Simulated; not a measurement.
**Lattice dynamics of BeCl2 (model cell, started as fluorite)**

How does BeCl2 (model cell, started as fluorite) vibrate, and is this structure a minimum?

Program: an electronic-structure code. Level of theory: DFT PBEsol, scalar-relativistic, plane waves, PAW; PAW set soft_1. Results are calculated unless marked as measured.

The structure was built from a prototype and need not be the compound's stable phase.

## Step 1: The starting structure

It takes space group Fm-3m (No. 225, cubic). Conventional cell: a = 5.376 Å, b = 5.376 Å, c = 5.376 Å, α = 90.00°, β = 90.00°, γ = 90.00°. Nearest to Be lie 8 Cl at 2.33 Å. Nearest to Cl lie 4 Be at 2.33 Å. Farther neighbours and most contacts between anions are not listed.

## Step 2: Coarse relaxation

The start is far from rest, so a relaxation with loose tolerances brings it close first.

File input.yaml:

```yaml
crystal:
  lattice:
    - [0.0, 2.68791, 2.68791]
    - [2.68791, 0.0, 2.68791]
    - [2.68791, 2.68791, 0.0]
  atoms:
    - { symbol: Be, position: [0.0, 0.0, 0.0] }
    - { symbol: Cl, position: [0.25, 0.25, 0.25] }
    - { symbol: Cl, position: [0.75, 0.75, 0.75] }
kpoints:
  mp_grid: { grid: [6, 6, 6] }
hamiltonian:
  xc: pbesol
  pseudopotentials: { kind: paw, paw: { folder: soft_1 }, xc_functional: pbe }
scf:
  occupations: { method: gaussian, width: 0.1 }
output:
  forces: true
  stress: true
  eigenvalues: true
relax:
  adjacent_minimum: "off"
  f_tol: 0.05
  max_steps: 80
  cell: { stress_tol: 0.5 }
```

On the command line:

```console
$ dft run input.yaml --threads 4 --pin off --max-ram 10240MiB --backend cpu --events-out ev --progress --plain --runs-dir out
```

Numbers of over 12 decimals in the logs are rounded to 6 here.

The log of the run:

```text
The last accepted step is kept in <dir> (removed where the run ends without a failure and the disk answers)
Engine: dft, x86_64-unknown-linux-gnu
Pseudopotentials: kind: paw
Pseudopotential: Be, paw, valence charge 2, recommended cutoff 420 eV (normal), soft_1/Be.paw
Pseudopotential: Cl, paw, valence charge 7, recommended cutoff 420 eV (normal), soft_1/Cl.paw
Functional definition: PBEsol
[...]
--- Relaxed structure (5 steps of the walk, 5 accepted, 1 SCFs on fresh bases) ---
  F+E_penalty+E_count = -2213.15512155 eV   max|allowed force component| = 4.163e-17 eV/Å   (the final SCF, on the basis selected at the relaxed cell)
  cell:  # Å, volume = 51.8575 Å³
    - [0, 2.959787, 2.959787]
    - [2.959787, 0, 2.959787]
    - [2.959787, 2.959787, 0]
  atoms:
    - { symbol: Be, position: [0, 0, 0] }
    - { symbol: Cl, position: [0.25, 0.25, 0.25] }
    - { symbol: Cl, position: [0.75, 0.75, 0.75] }
[key lines of the parts left out:]
SCF converged after 4 iterations
Free energy (F): -2213.155122 eV
Fermi energy:    5.986102 eV
P = ⅓ Tr σ = 0.0278 GPa (0.278 kbar)
```

Run time: 1.1 s. Hardware: 4 threads of Intel Xeon Platinum 8488C (Sapphire Rapids), shared host; peak memory 0.43 GiB; 3.2 s of CPU time.

The steps of the relaxation:

| step | energy less that of the first step (eV) | largest force component (eV/Å) | pressure (GPa) | volume (Å³) |
| --- | --- | --- | --- | --- |
| 1 | 0.0000 | 0.0000 | 36.31 | 38.84 |
| 2 | -0.8704 | 0.0000 | 14.06 | 44.64 |
| 3 | -1.1182 | 0.0000 | 3.87 | 49.29 |
| 4 | -1.1465 | 0.0000 | 0.74 | 51.31 |
| 5 | -1.1477 | 0.0000 | 0.00 | 51.86 |
| 6* | -1.1496 | 0.0000 | 0.03 | 51.86 |

Relaxation steps marked * repeat the geometry before them on a plane-wave basis chosen anew for their cell, so energy and pressure can jump there.

Forces are held to the 48 operations that the run works with; a distortion that breaks them can't arise in this run.

| conventional cell, symmetrised | before | after | change |
| --- | --- | --- | --- |
| a (Å) | 5.376 | 5.920 | +10.1 % |
| b (Å) | 5.376 | 5.920 | +10.1 % |
| c (Å) | 5.376 | 5.920 | +10.1 % |
| volume (Å³/atom) | 12.95 | 17.29 | +33.5 % |

Final coordinates:

```cif
data_structure
_symmetry_space_group_name_H-M 'P 1'
_symmetry_Int_Tables_number 1
_cell_length_a 4.1858
_cell_length_b 4.1858
_cell_length_c 4.1858
_cell_angle_alpha 60.000
_cell_angle_beta 60.000
_cell_angle_gamma 60.000
_cell_volume 51.86
loop_
_atom_site_label
_atom_site_type_symbol
_atom_site_fract_x
_atom_site_fract_y
_atom_site_fract_z
_atom_site_occupancy
Be1 Be 0.00000 0.00000 0.00000 1
Cl2 Cl 0.25000 0.25000 0.25000 1
Cl3 Cl 0.75000 0.75000 0.75000 1
```

Numbers from this step:

```yaml
pressure: 0.02783 GPa
gap_on_the_k_mesh: 1.898 eV
volume_per_atom: 17.29 Å³
direct_gap_on_mesh: 1.898 eV
```

In this step the volume went from 12.95 to 17.29 Å³/atom.

## Step 3: Bringing the structure to rest

Harmonic phonons are second derivatives at a point where the forces vanish, and they are wanted at zero stress, so atoms and cell are relaxed first.

input.yaml, the sections that differ from step 2:

```yaml
crystal:
  lattice:
    - [0.0, 2.9597871001, 2.9597871001]
    - [2.9597871001, 0.0, 2.9597871001]
    - [2.9597871001, 2.9597871001, 0.0]
  atoms:
    - { symbol: Be, position: [0.0, 0.0, 0.0] }
    - { symbol: Cl, position: [0.25, 0.25, 0.25] }
    - { symbol: Cl, position: [0.75, 0.75, 0.75] }
kpoints:
  mp_grid: { grid: [8, 8, 8] }
scf:
  occupations: { method: gaussian, width: 0.02 }
relax:
  adjacent_minimum: "off"
  f_tol: 0.005
  max_steps: 80
  cell: { stress_tol: 0.05 }
# hamiltonian, output: as in step 2
```

The log of the run:

```text
[...]
Crystal: 3 atoms, lattice volume = 51.857 Å³
Basis set: ecut = 420 eV, 965 PW (Γ), exchange–correlation on 60×60×60 points (8 copies of the dense FFT grid, shifted against one another)
Bands: 12, of which v1, the nominal top of the filled ones, is band 8 counted from 1 (7 counted from 0)
Symmetry: 48 space group operations
[...]
k-points: 29 of 512
[...]
--- Relaxed structure (1 steps of the walk, 1 accepted, 1 SCFs on fresh bases) ---
[...]
cell:  # Å, volume = 51.8575 Å³
    - [0.0, 2.9597871001, 2.9597871001]
    - [2.9597871001, 0.0, 2.9597871001]
    - [2.9597871001, 2.9597871001, 0.0]
  atoms:
    - { symbol: Be, position: [0.0, 0.0, 0.0] }
    - { symbol: Cl, position: [0.25, 0.25, 0.25] }
    - { symbol: Cl, position: [0.75, 0.75, 0.75] }
[key lines of the parts left out:]
SCF converged after 5 iterations
Free energy (F): -2213.155215 eV
Fermi energy:    5.986064 eV
P = ⅓ Tr σ = 0.0280 GPa (0.280 kbar)
```

It took 0.69 s on 4 threads; peak memory 0.46 GiB; 2 s of CPU time.

Little changed from the start: no atom moved by 0.005 Å and no cell edge by 0.1 %.

This step gave:

| Property | Result |
| --- | --- |
| pressure | 0.02804 GPa |

In this step the volume went from 17.29 to 17.29 Å³/atom.

## Step 4: Relaxing to small forces for the phonons

Phonons need a cell at rest on their own settings, so the relaxation is repeated with tight tolerances on forces and stress on the k mesh and occupations of the first response run.

input.yaml, as its differences from that of step 3:

```diff
@@ -15,3 +15,3 @@
 scf:
-  occupations: { method: gaussian, width: 0.02 }
+  occupations: { method: fixed }
 output:
@@ -22,4 +22,4 @@
   adjacent_minimum: "off"
-  f_tol: 0.005
-  max_steps: 80
-  cell: { stress_tol: 0.05 }
+  f_tol: 0.001
+  max_steps: 60
+  cell: { stress_tol: 0.01 }
```

The log of the run:

```text
[...]
Crystal: 3 atoms, lattice volume = 51.857 Å³
Basis set: ecut = 420 eV, 965 PW (Γ), exchange–correlation on 60×60×60 points (8 copies of the dense FFT grid, shifted against one another)
Bands: 12, of which v1, the nominal top of the filled ones, is band 8 counted from 1 (7 counted from 0)
Symmetry: 48 space group operations
[...]
k-points: 29 of 512
[...]
k-point 28: bands = [... 4 lower, 1.7273, 1.7273, 4.6729, 4.7847, 8.2719, 10.2668, 11.3863, 11.3863]
--- Relaxed structure (2 steps of the walk, 2 accepted, 1 SCFs on fresh bases) ---
[...]
cell:  # Å, volume = 51.8857 Å³
    - [0, 2.960325, 2.960325]
    - [2.960325, 0, 2.960325]
    - [2.960325, 2.960325, 0]
  atoms:
    - { symbol: Be, position: [0, 0, 0] }
    - { symbol: Cl, position: [0.25, 0.25, 0.25] }
    - { symbol: Cl, position: [0.75, 0.75, 0.75] }
[key lines of the parts left out:]
SCF converged after 7 iterations
Free energy (F): -2213.155219 eV
Fermi energy:    5.029422 eV
P = ⅓ Tr σ = -0.0090 GPa (-0.090 kbar)
```

It took 0.9 s on 4 threads; peak memory 0.45 GiB.

Little changed from the start: no atom moved by 0.005 Å and no cell edge by 0.1 %.

This step gave:

* pressure: -0.009012 GPa
* gap on the k-mesh: 1.900 eV
* volume per atom: 17.30 Å³
* direct gap on mesh: 1.900 eV

The forces vanish by symmetry and the pressure is -0.009 GPa, within the tolerances set. The cell now holds 17.30 Å³/atom.

## Step 5: Modes at Γ

The zone centre comes first: it holds the modes that light can see, as far as symmetry allows. The response to a homogeneous field gives the Born charges and the dielectric tensor, and its change with displacement the Raman tensors.

input.yaml, the sections that differ from step 4:

```yaml
crystal:
  lattice:
    - [0.0, 2.960324773, 2.960324773]
    - [2.960324773, 0.0, 2.960324773]
    - [2.960324773, 2.960324773, 0.0]
  atoms:
    - { symbol: Be, position: [0.0, 0.0, 0.0] }
    - { symbol: Cl, position: [0.25, 0.25, 0.25] }
    - { symbol: Cl, position: [0.75, 0.75, 0.75] }
output:
  eigenvalues: true
phonons:
  method: dfpt
  dielectric: true
  rigid_motions: translations
  raman: true
# kpoints, hamiltonian, scf: as in step 4
# relax: removed
```

The log of the run:

```text
[...]
Crystal: 3 atoms, lattice volume = 51.886 Å³
Basis set: ecut = 420 eV, 965 PW (Γ), exchange–correlation on 60×60×60 points (8 copies of the dense FFT grid, shifted against one another)
Bands: 12, of which v1, the nominal top of the filled ones, is band 8 counted from 1 (7 counted from 0)
Symmetry: 48 space group operations
k-points: 95 of 512 (irreducible under 4 space group operations, time reversal used)
[...]
SCF iter   1: F=—  HF=-2213.327174 eV  |F-HF|=—  |Δ(HF+E_count)|=         —  Δρ=2.75e-2  dr2=5.95e-1  ethr=3.10e-3  ⟨swp⟩=5.4  Hψ=6849  notcnv=0  defer=86
[...]
SCF iter   8: F=-2213.155219 eV  HF=-2213.155219 eV  |F-HF|=3.64e-12  |Δ(HF+E_count)|=   2.00e-9  Δρ=3.52e-7  dr2=2.29e-11  ethr=1.00e-12  ⟨swp⟩=7.4  Hψ=8075  notcnv=0
SCF 1 converged in 8 iterations: F = -2213.155219 eV  dr2 = 2.29e-11
[...]
DFPT response loops at Γ: preconditioner auto → none (the input reference at scf.mixing.eps_inf says where Resta's filter doesn't serve); β = 0.50; Broyden in place of MSR1
── the response to a field inside a basis, on 8×8×8 k-points: an SCF that follows is theirs, and a resumed run solves both again ──
Bands: 9, of which v1, the nominal top of the filled ones, is band 8 counted from 1 (7 counted from 0)
k-points: 60
[...]
Eigensolver: Dense (60 Hₖ)
SCF iter   1: F=—  HF=-2213.153604 eV  |F-HF|=—  |Δ(HF+E_count)|=         —  Δρ=8.63e-5  dr2=5.71e-7  ethr=1.00e-1
[...]
SCF iter   4: F=-2213.153606 eV  HF=-2213.153606 eV  |F-HF|=1.60e-10  |Δ(HF+E_count)|=   1.74e-9  Δρ=6.72e-7  dr2=9.37e-11  ethr=4.98e-11
SCF 1 converged in 4 iterations: F = -2213.153606 eV  dr2 = 9.37e-11
[...]
SCF converged after 8 iterations
Free energy (F): -2213.155219 eV
[...]
Internal energy: -2213.155219 eV  (E = F + TS)
E sigma→0 (E₀):  -2213.155219 eV
Fermi energy:    5.029423 eV
[...]
--- Band table (eV; the first three rows and the last of 95) ---
  k-point 0: bands = [... 4 lower, 1.1868, 3.4621, 3.4621, 3.4621, 6.9799, 8.4281, 8.4281, 8.4281]
  k-point 1: bands = [... 4 lower, 1.1977, 3.0875, 3.2820, 3.2820, 7.5430, 8.6726, 8.6726, 8.6805]
  k-point 2: bands = [... 4 lower, 1.2542, 2.4016, 2.8438, 2.8438, 8.3687, 9.3563, 9.3563, 9.7560]
  k-point 94: bands = [... 4 lower, 1.7273, 1.7273, 4.6729, 4.7847, 8.2719, 10.2668, 11.3863, 11.3863]
--- Phonons (Γ-DFPT): 2 representative perturbations + reference, on 95 of 512 k-points (Σ response iterations 6) ---
  k mesh reduced under 4 symmetry operations, with k and −k counted as one. Each operation leaves every solved perturbation unchanged. A smaller set is not considered because the run solves the response to a homogeneous field
  ASR residual: 2.491e-4 → 0.000e0 eV/Å²; symmetrization residual: 4.035e-7 eV/Å²
  ASR residual per site (eV/Å²): 5.76e-5 2.49e-4 2.49e-4
  Γ frequencies (cm⁻¹): -291.76 -291.76 -291.76 0.00 0.00 0.00 219.28 219.28 219.28
  ε∞ (high-frequency dielectric tensor):
        4.597629     0.000000    -0.000000
        0.000000     4.597629     0.000000
       -0.000000     0.000000     4.597629
  softest optical mode at Γ: -291.76 cm⁻¹; the repairs (sum rule, projections) moved no ω² at Γ by more than (1.42 cm⁻¹)²
  Born effective charges Z* (e; rows j = field, columns β = displacement):
    site 0:
         2.91491    0.00000    0.00000
        -0.00000    2.91491    0.00000
         0.00000    0.00000    2.91491
    site 1:
        -1.45745   -0.00000    0.00000
         0.00000   -1.45745    0.00000
        -0.00000   -0.00000   -1.45745
    site 2:
        -1.45745    0.00000   -0.00000
         0.00000   -1.45745   -0.00000
        -0.00000   -0.00000   -1.45745
  Z* charge neutrality: 5.254e-4 e pre-enforcement
  solved inside a basis spanned on kpoints, on 8×8×8 k-points transformed towards the longest dipole: ε∞ is read to err by 1.1e-2, Z* by 9.4e-3 e (field_mesh: kpoints solves on kpoints); Z* is corrected for what the basis lacks
  Raman tensors (in the event stream and the table raman_tensors.tsv): an entry may err by 5.5e-3 Å², one of the second-order susceptibility by 4.1e-20 pm/V (basis, points and sum rule); their sum over the sites missed zero by 4.441e-16 Å² ahead of its enforcement
  optical modes at Γ without the LO–TO term, one row a degenerate level:
      ω (cm⁻¹)  modes    IR ((D/Å)²/amu)  static Raman (Å⁴/amu)  depolarisation
       -291.76      3            73.5479                 0.0000               —
        219.28      3             0.0000                22.8504           0.750
  optical modes at Γ + LO–TO along q̂ = [1.0000, 0.0000, 0.0000]:
      ω (cm⁻¹)  modes    IR ((D/Å)²/amu)  static Raman (Å⁴/amu)  depolarisation
       -291.76      2            49.0319                 0.0000               —
        219.28      3             0.0000                22.8504           0.750
        366.15      1            24.5160                 0.0000               —
  optical modes at Γ + LO–TO along q̂ = [0.0000, 1.0000, 0.0000]:
      ω (cm⁻¹)  modes    IR ((D/Å)²/amu)  static Raman (Å⁴/amu)  depolarisation
       -291.76      2            49.0319                 0.0000               —
        219.28      3             0.0000                22.8504           0.750
        366.15      1            24.5160                 0.0000               —
  optical modes at Γ + LO–TO along q̂ = [0.0000, 0.0000, 1.0000]:
      ω (cm⁻¹)  modes    IR ((D/Å)²/amu)  static Raman (Å⁴/amu)  depolarisation
       -291.76      2            49.0319                 0.0000               —
        219.28      3             0.0000                22.8504           0.750
        366.15      1            24.5160                 0.0000               —
```

Elapsed: 25 s, on 4 threads; peak memory 0.83 GiB.

This step gave:

| Property | Result |
| --- | --- |
| sum-rule residual before enforcement | 2.49e-4 eV/Å² |
| miss of the charge sum rule | 5.25e-4 e |
| estimated error of the dielectric tensor | 0.01089 |
| estimated error of the Born charges | 0.009438 e |
| point group | m-3m |
| highest optical mode at the zone centre (no LO-TO term) | 219.3 cm⁻¹ |
| lowest optical zone-centre mode | -291.8 cm⁻¹ |
| mean high-frequency dielectric constant | 4.598 |
| largest Born charge (third of the trace) | 2.915 e |
| top of the zone-centre spectrum with the field | 366.1 cm⁻¹ |

Without the LO-TO term. Patterns of degenerate modes are one choice out of their space. The modes at Γ (shares of kinetic energy by element, %) (negative means imaginary):

| mode | frequency (cm⁻¹) | symmetry | Be % | Cl % |
| --- | --- | --- | --- | --- |
| 1 | -291.8 | T1u | 89 | 11 |
| 2 | -291.8 | T1u | 89 | 11 |
| 3 | -291.8 | T1u | 89 | 11 |
| 4 | 0.0 | acoustic | 11 | 89 |
| 5 | 0.0 | acoustic | 11 | 89 |
| 6 | 0.0 | acoustic | 11 | 89 |
| 7 | 219.3 | T2g | 0 | 100 |
| 8 | 219.3 | T2g | 0 | 100 |
| 9 | 219.3 | T2g | 0 | 100 |

Displacements in mode 3 (-291.8 cm⁻¹), the largest set to 1:
```
Be1  1.00  0.00  0.00
Cl2 -0.13  0.00  0.00
Cl3 -0.13  0.00  0.00
```

Displacements in mode 9 (219.3 cm⁻¹), the largest set to 1:
```
Be1  0.00  0.00  0.00
Cl2 -1.00 -0.08 -0.51
Cl3  1.00  0.08  0.51
```

Optical modes at the zone centre, without and with the macroscopic field of the longitudinal modes; each column is sorted by frequency, so a row need not hold one and the same mode. Modes with and without the field, by row:

| rank among optical modes | no field (cm⁻¹) | q along (1, 0, 0) (cm⁻¹) |
| --- | --- | --- |
| 1 | -291.8 | -291.8 |
| 2 | -291.8 | -291.8 |
| 3 | -291.8 | 219.3 |
| 4 | 219.3 | 219.3 |
| 5 | 219.3 | 219.3 |
| 6 | 219.3 | 366.1 |

Born charge (rows field, columns displacement) (e), principal values of the symmetric part by kind of site:

| atom | atoms with these values | low | middle | high | mean |
| --- | --- | --- | --- | --- | --- |
| Be1 | 1 | 2.91 | 2.91 | 2.91 | 2.91 |
| Cl2 | 2 | -1.46 | -1.46 | -1.46 | -1.46 |

In full for Be1:

```
2.91 0.00 0.00
0.00 2.91 0.00
0.00 0.00 2.91
```

High-frequency dielectric tensor:

```
4.60 0.00 0.00
0.00 4.60 0.00
0.00 0.00 4.60
```

Activity x (w_L - w)^4 (n + 1)/w, 532 nm, 300 K; imaginary modes are left out; the tensors are static ones, while 532 nm light lies above the computed direct gap, where resonance would change the heights; modes without the macroscopic field alone. Raman lines, with heights relative to the strongest:

| position (cm⁻¹) | label | relative intensity |
| --- | --- | --- |
| 219 | T2g | 100 |

Before it was imposed, the acoustic sum rule was missed by 2.5e-4 eV/Å² and the charge sum rule by 5.3e-4 e. Small misses are needed for a sound result but don't prove that mesh and cutoff are converged. The lowest optical mode is imaginary, 291.8i cm⁻¹, so the energy falls along it.

(Part 1 of 2 ends here.)

[Logs are printed without paths, hosts, clocks, repeated set-up lines and the standing remarks that a program may print on its own settings, such as how far it seeks lower states.]

[Hosts, paths, dates, database ids (printed as entryN), source tags and the programs' standing remarks are cut or masked in the printed files.]
